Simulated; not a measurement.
## Be2Sn (model cell, started as antifluorite), mode at q = (0, -0.5, -0.5) of 116.1i cm⁻¹, pattern of space group no. 63: energy from the parent against largest atomic shift, fitted and tested on a withheld row

System: Be2Sn (model cell, started as antifluorite), mode at q = (0, -0.5, -0.5) of 116.1i cm⁻¹, pattern of space group no. 63, 2 Sn and 4 Be in the cell. Cell as run: a = 4.074, b = 4.074, c = 5.761 Å, angles 90.0, 90.0, 90.0°, 6 atoms. From the study “What Be2Sn (model cell, started as antifluorite) distorts into”.

Method: DFT PBEsol, scalar-relativistic, plane waves, PAW. Settings shared by all rows: cutoff 420 eV, Methfessel-Paxton occupations, smearing width 0.15 eV. Each path keeps the symmetry of its pattern, so a lower phase may lie along a pattern not tried. Spin-orbit coupling is left out, which can matter for the heavy elements here. A phonon run warned that its eigensolver left some bands unconverged in a pass. The starting cell was built on a prototype and not taken from a measurement, so the phase need not exist.

The table, with one value held back:

| largest atomic shift (Å) | energy from the parent (meV/atom) |
| --- | --- |
| 0 | 0.00 |
| 0.04 | -0.95 |
| 0.08 | -3.66 |
| 0.14 | ? |
| 0.22 | -21.19 |
| 0.32 | -25.22 |
| 0.45 | 27.80 |

What energy from the parent should the row at largest atomic shift = 0.14 Å hold? Fit a suitable law to the other rows.

**Law.** Measured from the parent, where it is zero, the energy is expanded in even powers of the amplitude, as for a mode whose two signs are alike. In symbols, E = c2 u² + c4 u⁴ + c6 u⁶, with energy from the parent in meV/atom.

**Fit.** Least squares on 5 rows gives c2 = -599.552, c4 = 3255.82 and c6 = 1890.79.

| largest atomic shift (Å) | computed | fit | computed − fit |
| --- | --- | --- | --- |
| 0.04 | -0.95 | -0.951 | 0.001 |
| 0.08 | -3.66 | -3.703 | 0.043 |
| 0.22 | -21.19 | -21.177 | -0.013 |
| 0.32 | -25.22 | -25.224 | 0.004 |
| 0.45 | 27.80 | 27.800 | 0.000 |

The quadratic term is negative, so the parent is unstable along this mode; the fit's minimum lies at u = 0.293 Å, 26.3 meV/atom down.

**Prediction.** At largest atomic shift = 0.14 Å the law predicts -10.486 meV/atom. The computed value is -10.43 meV/atom, 0.056 above the prediction (0.5 % of it). The row lies between fitted rows, so this is an interpolation. The miss is 2.8 times the rms residual of the fit, 0.020.

Measured cost of this study's runs, whether or not they are used above (PBEsol, Be2Sn, cutoff 420 eV), all on 4 threads of Arm Neoverse V2, shared host:

| run | atoms | k-mesh | q-mesh | runs | wall time |
| --- | --- | --- | --- | --- | --- |
| SCF | 3 | 6×6×6 | – | 1 | 0.41 s |
| cell relaxation | 3 | 12×12×12 | – | 2 | 1.8 to 4.1 s each |
| SCF | 3 | 12×12×12 | – | 1 | 0.87 s |
| DFPT phonons | 3 | 12×12×12 | – | 1 | 8 s |
| DFPT phonons | 3 | 12×12×12 | 4×4×4 | 1 | 3.9 min |
| SCF | 6 | 8×8×6 | – | 17 | 2.3 to 7.9 s each |
| cell relaxation | 6 | 8×8×6 | – | 1 | 29 s |
| cell relaxation | 6 | 8×6×8 | – | 1 | 11 s |
| DFPT phonons | 6 | 8×6×8 | – | 1 | 51 s |

[Hosts, paths, dates, database ids (printed as entryN), source tags and the programs' standing remarks are cut or masked in the printed files.]
